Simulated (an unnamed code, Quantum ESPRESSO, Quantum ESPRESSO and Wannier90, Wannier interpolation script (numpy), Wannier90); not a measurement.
# Berry curvature and Hall response of 2H MoBrI monolayer

Wanted: a Wannier model of 2H MoBrI monolayer with spin–orbit coupling, checked against the run, and its Hall response.

Calculated with Quantum ESPRESSO and Wannier90; PBE, plane waves, spinors with spin–orbit coupling; Wannier interpolation.

## 1. The starting structure

The cell holds 3 atoms: 1 Mo, 1 Br and 1 I. Its edges and angles: a = 3.612 Å, b = 3.612 Å, c = 16.670 Å, α = 90.0°, β = 90.0°, γ = 120.0°. own sheet built from covalent radii, 13 A of vacuum; start for a relaxation. Vacuum lies along c.

 

## 2. Coarse relaxation

The built sheet is only a guess, so atoms and in-plane cell are relaxed first, cheaply: no spin–orbit coupling and a coarse mesh. The height of the cell is held.

File input.yaml:

```yaml
crystal:
  lattice:
    - [3.61179, 0.0, 0.0]
    - [-1.805895, 3.127902, 0.0]
    - [0.0, 0.0, 16.67]
  atoms:
    - { symbol: Mo, position: [0.0, 0.0, 0.50564383], spin: 2.0 }
    - { symbol: Br, position: [0.33333333, 0.66666667, 0.60712744] }
    - { symbol: I, position: [0.33333333, 0.66666667, 0.38722873] }
magnetization:
  spin_polarized: true
kpoints:
  mp_grid: { grid: [6, 6, 1] }
scf:
  occupations: { method: fermi_dirac, width: 0.05 }
  max_iter: 100
hamiltonian:
  xc: pbe
relax:
  adjacent_minimum: "off"
  f_tol: 0.05
  max_steps: 40
  cell: { fix: [c, alpha, beta] }
```

The run is started by

```sh
> dft run input.yaml --threads 4 --pin off --max-ram 10240MiB --backend cpu --events-out ev --progress --plain --runs-dir out
```

Numbers of over 12 decimals in the logs are rounded to 6 here.

Output:

```text
Engine: dft, aarch64-unknown-linux-gnu
Pseudopotentials: kind: paw
Pseudopotential: Mo, paw, valence charge 14, recommended cutoff 420 eV (normal), Mo.paw
Pseudopotential: Br, paw, valence charge 7, recommended cutoff 420 eV (normal), Br.paw
Pseudopotential: I, paw, valence charge 17, recommended cutoff 420 eV (normal), I.paw
Functional definition: PBE
[...]
cell:  # Å, volume = 201.6418 Å³
    - [3.737293, 0, 0]
    - [-1.868646, 3.236591, 0]
    - [0, 0, 16.67]
  atoms:
    - { symbol: Mo, position: [-3.9918414767594076e-17, -2.4671622953265837e-17, 0.497123] }
    - { symbol: Br, position: [0.333333, 0.666667, 0.604838] }
    - { symbol: I, position: [0.333333, 0.666667, 0.398039] }
[key lines of the parts left out:]
SCF converged after 11 iterations
Magnetization: 1.9993 μB (19.9996 up, 18.0004 down)
Free energy (F): -15251.309616 eV
Fermi energy:    1.926898 eV
P = ⅓ Tr σ = 0.0001 GPa (0.001 kbar)
```

Elapsed: 18 s, on 4 threads of Arm Neoverse V2, shared host; peak memory 0.43 GiB.

The steps of the relaxation:

```tsv
step	energy less that of the first step (eV)	largest force component (eV/Å)	pressure (GPa)	volume (Å³)
1	0.0000	0.4932	-0.34	188.33
2	-0.0240	0.4481	0.71	192.30
3	-0.0382	0.1954	0.15	192.81
4	-0.0425	0.1026	0.01	193.93
5	-0.0441	0.0100	0.05	194.30
6	-0.0448	0.0242	0.02	195.68
7	-0.0501	0.1529	-0.02	199.96
8	0.0852	1.4957	0.12	214.23
9	-0.0523	0.1045	-0.03	200.57
10	-0.0504	0.1948	0.06	203.16
11	-0.0536	0.0034	0.00	201.64
12*	-0.0542	0.0034	0.00	201.64
```

Relaxation steps marked * repeat the geometry before them on a plane-wave basis chosen anew for their cell, so energy and pressure can jump there. Relaxation steps 8, 10 were tried and not accepted.

The run keeps the 6 symmetry operations that it works with, so distortions that break them were not tested.

```tsv
cell as run	before	after	change
a (Å)	3.612	3.737	+3.5 %
b (Å)	3.612	3.737	+3.5 %
```

The atoms that moved most (Å, along periodic axes as changes of fractional coordinates times the final cell, across vacuum about the mean position):

```tsv
atom	dx	dy	dz	length
I3	0.000	0.000	0.180	0.180
Mo1	0.000	0.000	-0.142	0.142
Br2	0.000	0.000	-0.038	0.038
```

The relaxed structure:

```xyz
3
Lattice="3.7373 0.0000 0.0000 -1.8686 3.2366 0.0000 0.0000 0.0000 16.6700" Properties=species:S:1:pos:R:3
Mo    0.0000    0.0000    8.2870
Br    0.0000    2.1577   10.0827
I     0.0000    2.1577    6.6353
```

## 3. Relaxation

A finer mesh and a tighter force limit carry the relaxation on; a new start also renews the basis for the changed cell.

input.yaml, the sections that differ from step 2:

```yaml
crystal:
  lattice:
    - [3.7372927933, 0.0, 0.0]
    - [-1.8686463966, 3.2365905003, 0.0]
    - [0.0, 0.0, 16.67]
  atoms:
    - { symbol: Mo, position: [0.0, 0.0, 0.4971225024], spin: 2.0 }
    - { symbol: Br, position: [0.3333333333, 0.6666666667, 0.6048384568] }
    - { symbol: I, position: [0.3333333333, 0.6666666667, 0.3980390408] }
kpoints:
  mp_grid: { grid: [7, 7, 1] }
relax:
  adjacent_minimum: "off"
  f_tol: 0.01
  max_steps: 60
  cell: { fix: [c, alpha, beta] }
# magnetization, scf, hamiltonian: as in step 2
```

Output:

```text
[...]
Crystal: 3 atoms, lattice volume = 201.642 Å³
Basis set: ecut = 420 eV, 3943 PW (Γ), exchange–correlation on 50×50×240 points (8 copies of the dense FFT grid, shifted against one another)
Bands: 24, of which v1, the nominal top of the filled ones, is band 19 counted from 1 (18 counted from 0)
Symmetry: 6 space group operations
[...]
--- Relaxed structure (2 steps of the walk, 2 accepted, 1 SCFs on fresh bases) ---
[...]
cell:  # Å, volume = 201.6034 Å³
    - [3.736937, -2.886478243668364e-11, 0]
    - [-1.868469, 3.236282, 0]
    - [0, 0, 16.67]
  atoms:
    - { symbol: Mo, position: [0, -3.700141058533554e-17, 0.497186] }
    - { symbol: Br, position: [0.333333, 0.666667, 0.604904] }
    - { symbol: I, position: [0.333333, 0.666667, 0.397910] }
[key lines of the parts left out:]
SCF converged after 9 iterations
Magnetization: 1.9993 μB (19.9996 up, 18.0004 down)
Free energy (F): -15251.309148 eV
Fermi energy:    1.928302 eV
P = ⅓ Tr σ = -0.0195 GPa (-0.195 kbar)
```

Wall time 5.4 s (4 threads); peak memory 0.45 GiB; 20 s of CPU time.

Little changed from the start: no atom moved by 0.005 Å and no cell edge by 0.1 %.

The relaxations use PAW potentials, the runs below norm-conserving ones.

## 4. The state with spin–orbit coupling

Anomalous and spin Hall currents need spin–orbit coupling here, so the states are spinors from the start. The run fixes the density and the energy scale for the windows of the Wannier step. With the coupling on, the direction of the moments lowers the symmetry and decides which components may be finite.

Starting order: parallel moments, majority spin along (0.00, 0.00, 1.00).

File scf.in:

```
&control
  calculation = 'scf', prefix = 'w', outdir = './tmp', pseudo_dir = './pseudo'
/
&system
  ibrav = 0, nat = 3, ntyp = 3
  ecutwfc = 68
  occupations = 'smearing', smearing = 'fd', degauss = 0.003675
  nbnd = 39
  noncolin = .true., lspinorb = .true.
  starting_magnetization(1) = 0.214, angle1(1) = 0.0000, angle2(1) = 0.0000
/
&electrons
  conv_thr = 1e-09, mixing_beta = 0.4, mixing_mode = 'plain', electron_maxstep = 100
/
CELL_PARAMETERS angstrom
 3.73693711 -0.00000000 -0.00000000
 -1.86846855 3.23628247 -0.00000000
 -0.00000000 -0.00000000 16.67000000
ATOMIC_SPECIES
 Mo 1.0 Mo.upf
 Br 1.0 Br.upf
 I 1.0 I.upf
ATOMIC_POSITIONS crystal
 Mo 0.00000000 -0.00000000 0.49718571
 Br 0.33333333 0.66666667 0.60490405
 I 0.33333333 0.66666667 0.39791025
K_POINTS automatic
 7 7 1 0 0 0
```

The run is started by

```sh
> OMP_NUM_THREADS=1 mpirun -n 4 pw.x -nk 4 -in scf.in > scf.out
```

Output:

```text
[excerpt: banner, timings and solver notes left out]
Program PWSCF v.7.5 starts
     bravais-lattice index     =            0
     lattice parameter (alat)  =       7.0618  a.u.
     unit-cell volume          =    1360.4870 (a.u.)^3
     number of atoms/cell      =            3
     number of atomic types    =            3
     number of electrons       =        28.00
     number of Kohn-Sham states=           39
     kinetic-energy cutoff     =      68.0000  Ry
     charge density cutoff     =     272.0000  Ry
     scf convergence threshold =      1.0E-09
     mixing beta               =       0.4000
     number of iterations used =            8  plain     mixing
     Exchange-correlation= PBE
                           (   1   4   3   4   0   0   0)
     Noncollinear calculation with spin-orbit
     celldm(1)=   7.061788  celldm(2)=   0.000000  celldm(3)=   0.000000
     celldm(4)=   0.000000  celldm(5)=   0.000000  celldm(6)=   0.000000
     crystal axes: (cart. coord. in units of alat)
               a(1) = (   1.000000  -0.000000  -0.000000 )
               a(2) = (  -0.500000   0.866025  -0.000000 )
               a(3) = (  -0.000000  -0.000000   4.460873 )
     reciprocal axes: (cart. coord. in units 2 pi/alat)
               b(1) = (  1.000000  0.577350  0.000000 )
               b(2) = (  0.000000  1.154701  0.000000 )
               b(3) = (  0.000000  0.000000  0.224171 )
     PseudoPot. # 1 for Mo read from file:
     ./pseudo/Mo.upf
     Pseudo is Norm-conserving + core correction, Zval = 14.0
     Generated using ONCVPSP code by D. R. Hamann
     PseudoPot. # 2 for Br read from file:
     ./pseudo/Br.upf
     Pseudo is Norm-conserving + core correction, Zval =  7.0
     Generated using ONCVPSP code by D. R. Hamann
     PseudoPot. # 3 for I  read from file:
     ./pseudo/I.upf
     Pseudo is Norm-conserving + core correction, Zval =  7.0
     Generated using ONCVPSP code by D. R. Hamann
     atomic species   valence    mass     pseudopotential
     Mo               14.00     1.00000     Mo( 1.00)
     Br                7.00     1.00000     Br( 1.00)
     I                 7.00     1.00000     I ( 1.00)
      6 Sym. Ops. (no inversion) found
   Cartesian axes
     site n.     atom                  positions (alat units)
         1        Mo     tau(   1) = (   0.0000000  -0.0000000   2.2178821  )
[... cut ...]
    -0.5514   0.5877   0.8642   1.0987   1.5419   1.9819   2.1393   2.2653
     2.5202   2.9441   4.8502   4.9804   5.7230   5.9263   6.0169
          k =-0.1429 0.4124 0.0000 ( 12891 PWs)   bands (ev):
   -60.3700 -59.2023 -35.9710 -35.5682 -33.7473 -33.1546 -33.0021 -32.3957
   -14.5805 -14.4558 -13.2333 -13.2223  -5.1867  -4.9829  -4.2927  -4.2110
    -3.8816  -3.6890  -3.2653  -3.1858  -2.7268  -2.5444  -2.1838  -2.1172
    -0.6282   0.5194   1.0346   1.2453   1.8317   2.2237   2.4265   2.5225
     2.7485   3.2017   5.2534   5.6212   5.8249   5.9919   6.7874
          k =-0.1429 0.5774 0.0000 ( 12874 PWs)   bands (ev):
   -60.3693 -59.2016 -35.9759 -35.5688 -33.7543 -33.1577 -33.0016 -32.4048
   -14.4990 -14.3725 -13.0695 -13.0638  -5.5423  -5.3783  -4.3830  -4.1822
    -4.0111  -3.8412  -3.3632  -3.2911  -2.8288  -2.6685  -2.3424  -2.1894
    -0.4842   0.6146   0.9535   1.4820   2.1657   2.3743   2.4018   2.8151
     2.9379   3.1722   4.4657   4.8310   6.4224   6.6871   6.9621
          k =-0.2857 0.4949 0.0000 ( 12847 PWs)   bands (ev):
   -60.3691 -59.2014 -35.9779 -35.5684 -33.7543 -33.1570 -33.0020 -32.4093
   -14.4809 -14.3522 -13.0344 -13.0249  -5.2668  -5.0363  -4.4608  -4.2812
    -4.0715  -3.7775  -3.7034  -3.5053  -3.1330  -3.1250  -2.4624  -2.2506
    -0.3074   0.7660   0.9483   1.5815   1.9805   2.0737   2.6146   2.7603
     2.9120   3.3946   5.0906   5.4658   5.8350   6.1105   7.1585
     the Fermi energy is     1.5490 ev
!    total energy              =    -197.84800120 Ry
     estimated scf accuracy    <          6.8E-10 Ry
     smearing contrib. (-TS)   =      -0.00099048 Ry
     internal energy E=F+TS    =    -197.84701072 Ry
     The total energy is F=E-TS. E is the sum of the following terms:
     one-electron contribution =    -677.62612257 Ry
     hartree contribution      =     341.02560807 Ry
     xc contribution           =     -38.97718121 Ry
     ewald contribution        =     177.73068499 Ry
     total magnetization       =    -0.00    -0.00     2.00 Bohr mag/cell
     absolute magnetization    =     2.10 Bohr mag/cell
     convergence has been achieved in  13 iterations
     XML data file, charge density, pseudopotentials, collected wavefunctions
     Called by init_run:
     Called by electrons:
     Called by c_bands:
     Called by *egterg:
     Called by h_psi:
     General routines
     Parallel routines
=------------------------------------------------------------------------------=
   JOB DONE.
=------------------------------------------------------------------------------=
=------------------------------------------------------------------------------=
   JOB DONE.
=------------------------------------------------------------------------------=
```

This step gave:

| Property | Result |
| --- | --- |
| Fermi energy | 1.549 eV |
| magnetization | 0, 0, 2 μB |
| absolute magnetization | 2.1 μB |

Spin moment in the sphere by atom:

```tsv
atom	x (μB)	y (μB)	z (μB)	size
Mo1	0.00	0.00	1.56	1.56
Br2	0.00	0.00	0.11	0.11
I3	0.00	0.00	-0.03	0.03
```

The run ends ferromagnetic, in the typed pattern.

## 5. Reference path

A path that lies mostly off the mesh serves as the test of the interpolation.

File bands.in:

```
&control
  calculation = 'bands', prefix = 'w', outdir = './tmp', pseudo_dir = './pseudo', verbosity = 'low'
/
&system
  ibrav = 0, nat = 3, ntyp = 3
  ecutwfc = 68
  occupations = 'smearing', smearing = 'fd', degauss = 0.003675
  nbnd = 39
  noncolin = .true., lspinorb = .true.
  starting_magnetization(1) = 0.214, angle1(1) = 0.0000, angle2(1) = 0.0000
/
&electrons
  conv_thr = 1e-09, mixing_beta = 0.4, mixing_mode = 'plain', electron_maxstep = 100, diago_full_acc = .true.
/
CELL_PARAMETERS angstrom
 3.73693711 -0.00000000 -0.00000000
 -1.86846855 3.23628247 -0.00000000
 -0.00000000 -0.00000000 16.67000000
ATOMIC_SPECIES
 Mo 1.0 Mo.upf
 Br 1.0 Br.upf
 I 1.0 I.upf
ATOMIC_POSITIONS crystal
 Mo 0.00000000 -0.00000000 0.49718571
 Br 0.33333333 0.66666667 0.60490405
 I 0.33333333 0.66666667 0.39791025
K_POINTS crystal_b
4
 0.00000000 0.00000000 0.00000000 10
 0.50000000 0.00000000 -0.00000000 10
 0.33333333 0.33333333 -0.00000000 10
 0.00000000 0.00000000 0.00000000 10
```

The run is started by

```sh
> OMP_NUM_THREADS=1 mpirun -n 4 pw.x -nk 4 -in bands.in > bands.out
```

Output:

```text
[excerpt: banner, timings and solver notes left out]
[banner, memory and clock lines left out]
     bravais-lattice index     =            0
     lattice parameter (alat)  =       7.0618  a.u.
     unit-cell volume          =    1360.4870 (a.u.)^3
     number of atoms/cell      =            3
     number of atomic types    =            3
     number of electrons       =        28.00
     number of Kohn-Sham states=           39
     kinetic-energy cutoff     =      68.0000  Ry
     charge density cutoff     =     272.0000  Ry
     Exchange-correlation= PBE
[...]
2.4538   2.6746   3.5535   3.7466   4.6191   4.6971   5.1733
          k = 0.0000 0.0000 0.0000 ( 12923 PWs)   bands (ev):
   -60.3735 -59.2059 -35.9462 -35.5655 -33.7100 -33.1376 -33.0046 -32.3490
   -14.9957 -14.8814 -13.8861 -13.8734  -5.2747  -5.0480  -2.9881  -2.7847
    -2.5059  -2.2243  -2.1698  -2.1550  -2.0369  -1.8764  -1.8345  -1.5108
    -0.1283   0.8216   0.9275   0.9515   1.7715   1.8777   1.9673   2.1386
     2.4767   2.7032   3.4018   3.5980   4.5500   4.6188   5.0981
     XML data file, pseudopotentials, collected wavefunctions
```

## 6. States on the Wannier mesh

This interface needs every point of a uniform mesh, without symmetry, and many empty states for the outer window.

File nscf.in:

```
&control
  calculation = 'nscf', prefix = 'w', outdir = './tmp', pseudo_dir = './pseudo', verbosity = 'low'
/
&system
  ibrav = 0, nat = 3, ntyp = 3
  ecutwfc = 68
  occupations = 'smearing', smearing = 'fd', degauss = 0.003675
  nbnd = 102
  noncolin = .true., lspinorb = .true.
  starting_magnetization(1) = 0.214, angle1(1) = 0.0000, angle2(1) = 0.0000
  nosym = .true., noinv = .true.
/
&electrons
  conv_thr = 1e-09, mixing_beta = 0.4, mixing_mode = 'plain', electron_maxstep = 100, diago_full_acc = .true.
/
CELL_PARAMETERS angstrom
 3.73693711 -0.00000000 -0.00000000
 -1.86846855 3.23628247 -0.00000000
 -0.00000000 -0.00000000 16.67000000
ATOMIC_SPECIES
 Mo 1.0 Mo.upf
 Br 1.0 Br.upf
 I 1.0 I.upf
ATOMIC_POSITIONS crystal
 Mo 0.00000000 -0.00000000 0.49718571
 Br 0.33333333 0.66666667 0.60490405
 I 0.33333333 0.66666667 0.39791025
K_POINTS crystal
16
 0.0000000000 0.0000000000 0.0000000000 0.06250000
 0.0000000000 0.2500000000 0.0000000000 0.06250000
 0.0000000000 0.5000000000 0.0000000000 0.06250000
 ... (the rest of the uniform mesh)
```

The run is started by

```sh
> OMP_NUM_THREADS=1 mpirun -n 4 pw.x -nk 4 -in nscf.in > nscf.out
```

Output:

```text
[excerpt: banner, timings and solver notes left out]
[banner, memory and clock lines left out]
     bravais-lattice index     =            0
     lattice parameter (alat)  =       7.0618  a.u.
     unit-cell volume          =    1360.4870 (a.u.)^3
     number of atoms/cell      =            3
     number of atomic types    =            3
     number of electrons       =        28.00
     number of Kohn-Sham states=          102
     kinetic-energy cutoff     =      68.0000  Ry
     charge density cutoff     =     272.0000  Ry
[...]
12.2719  12.3536  12.3865  12.4771  12.6790  12.7893  12.9144  13.0331
    13.3973  13.6047  14.3152  14.3937  15.2339  15.3838  15.5119  15.5543
    15.6061  15.7715  15.8662  15.9451  15.9990  16.0287  16.3747  16.4861
    16.8267  17.0501  17.4032  17.5442  17.7107  17.8363  18.0113  18.0822
    18.4715  18.6137  18.6894  18.8394  19.5112  19.6316
     the Fermi energy is     1.5229 ev
     (compare with:     1.5490 eV, computed in scf)
     XML data file, pseudopotentials, collected wavefunctions
```

## 7. The interface to Wannier90

Overlaps between neighbouring points give spreads and the position operator; the spin matrices serve the spin current.

File pw2wan.in:

```
&inputpp
  outdir = './tmp', prefix = 'w', seedname = 'w'
  write_mmn = .true., write_amn = .true., write_spn = .true., spn_formatted = .true.
/
```

The run is started by

```sh
> OMP_NUM_THREADS=1 mpirun -n 4 pw2wannier90.x -in pw2wan.in > pw2wannier90.out
```

Output:

```text
[excerpt: banner, timings and solver notes left out]
[banner, memory and clock lines left out]
     Reading nscf_save data
     ./tmp/w.save/
     IMPORTANT: XC functional enforced from input :
     Exchange-correlation= PBE
                           (   1   4   3   4   0   0   0)
     Any further DFT definition will be discarded
     Please, verify this is what you really want
     Reading collected, re-writing distributed wavefunctions
      Spin CASE ( non-collinear )
  Wannier mode is: standalone
  -----------------
  *** Reading nnkp
  -----------------
[...]
0.000000   -0.000000    2.217901  2  1  1    1.000000
[... cut ...]
  *** Compute  A projections
  Number of local k points =       16
  AMN calculated
  ---------------
  *** Compute  M
  ---------------
  Number of local k points =       16
  MMN calculated
  ------------------
  *** Compute  Spin
  ------------------
  Number of local k points =       16
  SPIN calculated
  *** Orbital terms are not computed
  *** SHC terms are not computed
  ----------------
  *** Write bands
  ----------------
  *** Plot info is not printed
  *** Parity info is not printed
  ------------
  *** Stop pp
  ------------
     Internal routines:
     Internal routines:
```

(Part 1 of 3 ends here.)

[Logs and program files are shortened in this print: banners, set-up blocks, solver, clock and traceback lines can be left out without a mark of their own.]

[Logs are printed without paths, hosts, clocks, repeated set-up lines and the standing remarks that a program may print on its own settings, such as how far it seeks lower states.]

[Hosts, paths, dates, database ids (printed as entryN), source tags and the programs' standing remarks are cut or masked in the printed files.]

[Where a cell is said to come from a database of computed structures, the database is the Materials Project.]

[Lattice constants of own cells that a recipe calls measured were typed without a cited source.]
